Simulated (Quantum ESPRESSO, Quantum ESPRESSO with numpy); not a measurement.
# CdF2 (invented, CdI2 type): band edges, effective masses and transport, part 6 of 6

Aim: where do the bands of CdF2 (invented, CdI2 type) have their extrema, how heavy are electrons and holes, and what Seebeck coefficient follows?

Quantum ESPRESSO 7.5; DFT PBE, scalar-relativistic, plane waves, GBRV ultrasoft pseudopotentials.

So far. Step 6 (Bands along a path): On this path the gap is indirect, 3.25 eV, with the valence top at A and the conduction bottom at Γ. The least direct gap is 3.31 eV. Step 7 (Curvature at the band edges): The refined gap is 3.255 eV, within a few meV of the value on the ground-state mesh.

### Step 8. Boltzmann transport at constant relaxation time (continued)

Rigid bands, constant relaxation time; rows that the mesh does not resolve are left out; y agrees with x. Transport, by row, the first 40 of 48 rows:

| T (K) | doping (cm^-3, + holes) | mu - E_VBM (eV) | S x (uV/K) | S z (uV/K) | sigma/tau x (1/(Ω m s)) | sigma/tau z (1/(Ω m s)) | kappa_e/tau x (W/(m K s)) | kappa_e/tau z (W/(m K s)) | S² sigma/tau x (W/(m K² s)) | S² sigma/tau z (W/(m K² s)) | R_H, B along z (cm³/C) | Lorenz number (1e-8 V²/K²) | conductivity mass (m_e) | minority/majority carriers | mean S with tau ~ 1/DOS (uV/K) |
| --- | --- | --- | --- | --- | --- | --- | --- | --- | --- | --- | --- | --- | --- | --- | --- |
| 300 | -1.00e21 | 3.878 | -17.7 | -16 | 4.97e19 | 3.30e19 | 3.63e14 | 2.40e14 | 1.56e10 | 8.47e9 | -0.00625 | 2.43 | 0.639 | 1.40e-65 | -8 |
| 300 | -3.00e20 | 3.55 | -36.7 | -35.5 | 1.64e19 | 1.15e19 | 1.17e14 | 8.19e13 | 2.20e10 | 1.45e10 | -0.0208 | 2.38 | 0.574 | 1.50e-59 | -21 |
| 300 | -1.00e20 | 3.397 | -72.3 | -71.2 | 5.68e18 | 4.08e18 | 3.83e13 | 2.74e13 | 2.97e10 | 2.07e10 | -0.0625 | 2.25 | 0.547 | 1.70e-56 | -46.9 |
| 300 | -3.00e19 | 3.311 | -139.1 | -137.8 | 1.74e18 | 1.27e18 | 1.07e13 | 7.70e12 | 3.37e10 | 2.41e10 | -0.208 | 2.04 | 0.534 | 1.50e-54 | -100.8 |
| 300 | -1.00e19 | 3.265 | -219.8 | -219.2 | 5.86e17 | 4.27e17 | 3.38e12 | 2.43e12 | 2.83e10 | 2.05e10 | -0.623 | 1.92 | 0.529 | 2.70e-53 | -177.9 |
| 300 | -3.00e18 | 3.228 | -318.2 | -317.7 | 1.76e17 | 1.28e17 | 9.90e11 | 7.13e11 | 1.78e10 | 1.30e10 | -2.07 | 1.87 | 0.527 | 3.90e-52 | -274.7 |
| 300 | -1.00e18 | 3.197 | -411.2 | -410.8 | 5.88e16 | 4.28e16 | 3.28e11 | 2.36e11 | 9.94e9 | 7.23e9 | -6.22 | 1.85 | 0.527 | 3.70e-51 | -367.2 |
| 300 | -1.00e17 | 3.137 | -608.9 | -608.5 | 5.88e15 | 4.29e15 | 3.26e10 | 2.35e10 | 2.18e9 | 1.59e9 | -62.2 | 1.84 | 0.527 | 3.80e-49 | -564.6 |
| 300 | 1.00e17 | 0.2551 | 1051 | 1058 | 8.25e14 | 1.65e14 | 3.18e9 | 8.02e8 | 9.12e8 | 1.85e8 | 50.9 | 1.31 | 4.66 | 3.90e-49 | 994.2 |
| 300 | 1.00e18 | 0.1956 | 852.6 | 859.8 | 8.25e15 | 1.65e15 | 3.18e10 | 8.02e9 | 6.00e9 | 1.22e9 | 5.09 | 1.31 | 4.66 | 3.90e-51 | 795.8 |
| 300 | 3.00e18 | 0.1672 | 757.9 | 765.2 | 2.48e16 | 4.95e15 | 9.54e10 | 2.41e10 | 1.42e10 | 2.90e9 | 1.7 | 1.31 | 4.66 | 4.30e-52 | 701.1 |
| 300 | 1.00e19 | 0.1361 | 654.2 | 661.5 | 8.25e16 | 1.65e16 | 3.18e11 | 8.02e10 | 3.53e10 | 7.22e9 | 0.509 | 1.32 | 4.66 | 3.90e-53 | 597.4 |
| 300 | 3.00e19 | 0.1076 | 559.6 | 566.9 | 2.47e17 | 4.94e16 | 9.53e11 | 2.40e11 | 7.74e10 | 1.59e10 | 0.17 | 1.32 | 4.66 | 4.30e-54 | 502.9 |
| 300 | 1.00e20 | 0.0762 | 456.1 | 463.6 | 8.21e17 | 1.64e17 | 3.17e12 | 8.00e11 | 1.71e11 | 3.53e10 | 0.051 | 1.32 | 4.68 | 3.80e-55 | 399.8 |
| 300 | 3.00e20 | 0.0471 | 362.3 | 370.2 | 2.44e18 | 4.88e17 | 9.44e12 | 2.39e12 | 3.20e11 | 6.69e10 | 0.017 | 1.32 | 4.72 | 4.10e-56 | 306.7 |
| 300 | 1.00e21 | 0.0137 | 261.4 | 270.5 | 7.87e18 | 1.57e18 | 3.07e13 | 7.84e12 | 5.38e11 | 1.15e11 | 0.00518 | 1.33 | 4.88 | 3.40e-57 | 208.7 |
| 600 | -1.00e21 | 3.874 | -34.9 | -31.9 | 4.95e19 | 3.28e19 | 7.10e14 | 4.66e14 | 6.04e10 | 3.34e10 | -0.00624 | 2.38 | 0.641 | 1.80e-32 | -16.3 |
| 600 | -3.00e20 | 3.542 | -71.5 | -69.4 | 1.62e19 | 1.14e19 | 2.20e14 | 1.52e14 | 8.30e10 | 5.47e10 | -0.0208 | 2.25 | 0.579 | 3.80e-29 | -44 |
| 600 | -1.00e20 | 3.382 | -130.1 | -128.1 | 5.61e18 | 4.00e18 | 6.96e13 | 4.91e13 | 9.50e10 | 6.57e10 | -0.0625 | 2.06 | 0.555 | 2.50e-27 | -92.7 |
| 600 | -3.00e19 | 3.278 | -216.7 | -214.8 | 1.71e18 | 1.23e18 | 1.98e13 | 1.41e13 | 8.03e10 | 5.68e10 | -0.208 | 1.92 | 0.545 | 6.30e-26 | -171.5 |
| 600 | -1.00e19 | 3.209 | -305.8 | -304 | 5.74e17 | 4.14e17 | 6.46e12 | 4.59e12 | 5.36e10 | 3.82e10 | -0.624 | 1.87 | 0.542 | 7.20e-25 | -258.1 |
| 600 | -3.00e18 | 3.142 | -407.5 | -405.7 | 1.72e17 | 1.24e17 | 1.92e12 | 1.36e12 | 2.86e10 | 2.05e10 | -2.08 | 1.85 | 0.54 | 8.70e-24 | -358.9 |
| 600 | -1.00e18 | 3.084 | -501.6 | -499.8 | 5.75e16 | 4.15e16 | 6.39e11 | 4.54e11 | 1.45e10 | 1.04e10 | -6.24 | 1.84 | 0.54 | 8.00e-23 | -452.8 |
| 600 | -1.00e17 | 2.964 | -699.8 | -698 | 5.75e15 | 4.15e15 | 6.38e10 | 4.53e10 | 2.82e9 | 2.02e9 | -62.4 | 1.84 | 0.54 | 8.10e-21 | -650.8 |
| 600 | 1.00e17 | 0.5725 | 1116 | 1151 | 5.33e14 | 1.26e14 | 3.03e9 | 1.19e9 | 6.64e8 | 1.66e8 | 71 | 1.01 | 7.1 | 8.10e-21 | - |
| 600 | 1.00e18 | 0.4534 | 917.8 | 952.3 | 5.33e15 | 1.26e15 | 3.03e10 | 1.19e10 | 4.49e9 | 1.14e9 | 7.1 | 1.01 | 7.1 | 8.10e-23 | 915.7 |
| 600 | 3.00e18 | 0.3966 | 823.1 | 857.7 | 1.60e16 | 3.76e15 | 9.08e10 | 3.58e10 | 1.08e10 | 2.77e9 | 2.37 | 1.01 | 7.1 | 9.00e-24 | 821 |
| 600 | 1.00e19 | 0.3343 | 719.4 | 753.9 | 5.33e16 | 1.26e16 | 3.03e11 | 1.19e11 | 2.76e10 | 7.13e9 | 0.71 | 1.01 | 7.1 | 8.10e-25 | 717.3 |
| 600 | 3.00e19 | 0.2775 | 624.7 | 659.3 | 1.60e17 | 3.76e16 | 9.07e11 | 3.58e11 | 6.23e10 | 1.64e10 | 0.237 | 1.01 | 7.1 | 9.00e-26 | 622.7 |
| 600 | 1.00e20 | 0.2151 | 521 | 555.6 | 5.32e17 | 1.25e17 | 3.02e12 | 1.19e12 | 1.44e11 | 3.87e10 | 0.0711 | 1.02 | 7.11 | 8.10e-27 | 519.3 |
| 600 | 3.00e20 | 0.1578 | 426.4 | 461.3 | 1.59e18 | 3.75e17 | 9.06e12 | 3.58e12 | 2.88e11 | 7.98e10 | 0.0238 | 1.02 | 7.15 | 8.90e-28 | 425.4 |
| 600 | 1.00e21 | 0.0938 | 322.9 | 358.7 | 5.20e18 | 1.24e18 | 3.01e13 | 1.19e13 | 5.42e11 | 1.59e11 | 0.00723 | 1.03 | 7.27 | 7.80e-29 | 324.5 |
| 900 | -1.00e21 | 3.867 | -52.1 | -47.4 | 4.93e19 | 3.25e19 | 1.03e15 | 6.66e14 | 1.34e11 | 7.28e10 | -0.00625 | 2.32 | 0.645 | 2.50e-21 | -25 |
| 900 | -3.00e20 | 3.529 | -102.7 | -99.5 | 1.61e19 | 1.12e19 | 3.10e14 | 2.11e14 | 1.69e11 | 1.11e11 | -0.0208 | 2.13 | 0.586 | 6.50e-19 | -66.5 |
| 900 | -1.00e20 | 3.355 | -173.3 | -170.4 | 5.53e18 | 3.91e18 | 9.87e13 | 6.83e13 | 1.66e11 | 1.14e11 | -0.0625 | 1.97 | 0.565 | 1.80e-17 | -129.7 |
| 900 | -3.00e19 | 3.228 | -266.8 | -264.1 | 1.68e18 | 1.20e18 | 2.87e13 | 1.99e13 | 1.20e11 | 8.35e10 | -0.208 | 1.88 | 0.556 | 3.10e-16 | -218.5 |
| 900 | -1.00e19 | 3.132 | -358.3 | -355.7 | 5.62e17 | 4.02e17 | 9.44e12 | 6.58e12 | 7.22e10 | 5.08e10 | -0.625 | 1.85 | 0.554 | 3.20e-15 | -308.5 |
| 900 | -3.00e18 | 3.035 | -461 | -458.3 | 1.69e17 | 1.21e17 | 2.82e12 | 1.96e12 | 3.59e10 | 2.54e10 | -2.08 | 1.84 | 0.553 | 3.80e-14 | -410.5 |
| 900 | -1.00e18 | 2.949 | -555.3 | -552.6 | 5.63e16 | 4.03e16 | 9.39e11 | 6.54e11 | 1.74e10 | 1.23e10 | -6.25 | 1.84 | 0.553 | 3.40e-13 | -504.7 |
| 900 | -1.00e17 | 2.77 | -753.6 | -750.9 | 5.64e15 | 4.03e15 | 9.38e10 | 6.54e10 | 3.20e9 | 2.27e9 | -62.5 | 1.84 | 0.553 | 3.40e-11 | -702.9 |

Mean of the diagonal. The Seebeck coefficient by p-type doping:

| p-type doping (cm^-3) | 300 K (μV/K) | 600 K (μV/K) | 900 K (μV/K) |
| --- | --- | --- | --- |
| 1.0e17 | 1053 | 1128 | 1160 |
| 1.0e18 | 855 | 929 | 962 |
| 3.0e18 | 760 | 835 | 867 |
| 1.0e19 | 657 | 731 | 763 |
| 3.0e19 | 562 | 636 | 669 |
| 1.0e20 | 459 | 532 | 565 |
| 3.0e20 | 365 | 438 | 470 |
| 1.0e21 | 264 | 335 | 366 |

The density of states has structure finer than the step of the table below, so its rows give means over 0.2 eV, whole bins alone (the curve runs from -1.5 to 4.74 eV). Peaks (eV: height): -1.22: 6.59, -0.34: 9.69, -0.10: 17.9.

Density of states against energy, zero at the valence-band maximum; means over each step:

energy (eV), density of states (states/eV/cell) and a bar:
```
     -1.4        3.7 ###############
     -1.2        4.9 ###################
     -1.0        3.4 ##############
     -0.8        2.6 ##########
     -0.6        2.2 #########
     -0.4        6.9 ############################
     -0.2        7.5 ##############################
      0.0        4.1 ################
      0.2        0.0 
      0.4        0.0 
      0.6        0.0 
      0.8        0.0 
      1.0        0.0 
      1.2        0.0 
      1.4        0.0 
      1.6        0.0 
      1.8        0.0 
      2.0        0.0 
      2.2        0.0 
      2.4        0.0 
      2.6        0.0 
      2.8        0.0 
      3.0        0.0 
      3.2        0.0 
      3.4        0.1 
      3.6        0.1 
      3.8        0.1 
      4.0        0.2 #
      4.2        0.2 #
      4.4        0.2 #
      4.6        0.3 #
```

Settings: bands on 18×18×10 points, 1877 star functions (5 a point), sums on 90×90×60; no shift of the gap.

The thermal density-of-states mass of electrons, 0.53 mₑ, agrees with 0.52 mₑ from the curvature and the valley count.

### Step 9. Summary of results

```
gap                                                      : 3.255 eV, indirect
valence-band maximum                                     : A
conduction-band minimum                                  : Γ
electron masses (mₑ)                                     : 0.471, 0.471, 0.642
hole masses along [100], from the top branch down (mₑ)   : 4.44, 0.989
hole masses along [001], from the top branch down (mₑ)   : 12.4, 12.4
Seebeck coefficient at 300 K, n-type 1e19 cm⁻³ (x, y, z) : -220, -220, -219 µV/K
Seebeck coefficient at 300 K, p-type 1e19 cm⁻³ (x, y, z) : 654, 654, 662 µV/K
```

What this shows: CdF2 (invented, CdI2 type) has an indirect gap of 3.25 eV at this level, from A to Γ, with conductivity masses of 0.52 mₑ (from the curvature) for electrons and 4.7 mₑ (thermal average) for holes. The valence top is 2-fold degenerate, so holes have several branches whose masses depend on direction. At 1e20 cm⁻³ and 300 K the power factor over τ is larger for holes, by a factor of 4.7; equal relaxation times are assumed, which favours heavy bands. Between 1e17 and 1e18 cm⁻³ the Seebeck coefficient of holes falls by 198 µV/K, the (k/e) ln 10 = 198 µV/K a decade of a non-degenerate gas. At 300 K and 1e18 cm⁻³ the holes give a Lorenz number of 1.31e-8 V²/K², against 1.86e-8 for one parabolic band: bands that are flat along one direction or narrow against kT pull it down (1.49e-8 in two dimensions). Holes this heavy tend to trap themselves as small polarons, for which band transport fails. Holes in wide-gap halides tend to trap themselves and hop, and such crystals are hard to dope, so the p-type rows are formal. Semilocal functionals usually give gaps that are too small, and light masses that are too light along with them. Spin–orbit coupling is left out, which can shift and split bands of the heavier elements. The structure was built on a prototype and is not known to exist; its stability against other structures was not tested.

Wall times in the study that this comes from, which may hold more runs than are used here (Quantum ESPRESSO's pw.x, PBE, CdF2, 3 atoms, cutoff 45 Ry), all on 4 MPI ranks of Arm Neoverse V2, shared host:

| run | k-mesh | dense mesh | runs | wall time |
| --- | --- | --- | --- | --- |
| SCF | 6×6×4 | – | 1 | 2.8 s |
| cell relaxation | 9×9×4 | – | 1 | 73 s |
| SCF | 9×9×4 | – | 1 | 6.2 s |
| states at fixed density | 18×18×10 | 18×18×10 | 1 | 34 s |
| bands at fixed density | – | – | 2 | 8.3 to 16 s each |

Each time is that of one step. Some steps read the files of earlier runs, which need not all be listed here.

[Launcher and loader lines and one remark on files are left out of these logs.]

[Logs are printed without paths, hosts, clocks, repeated set-up lines and the standing remarks that a program may print on its own settings, such as how far it seeks lower states.]

[Hosts, paths, dates, database ids (printed as entryN), source tags and the programs' standing remarks are cut or masked in the printed files.]
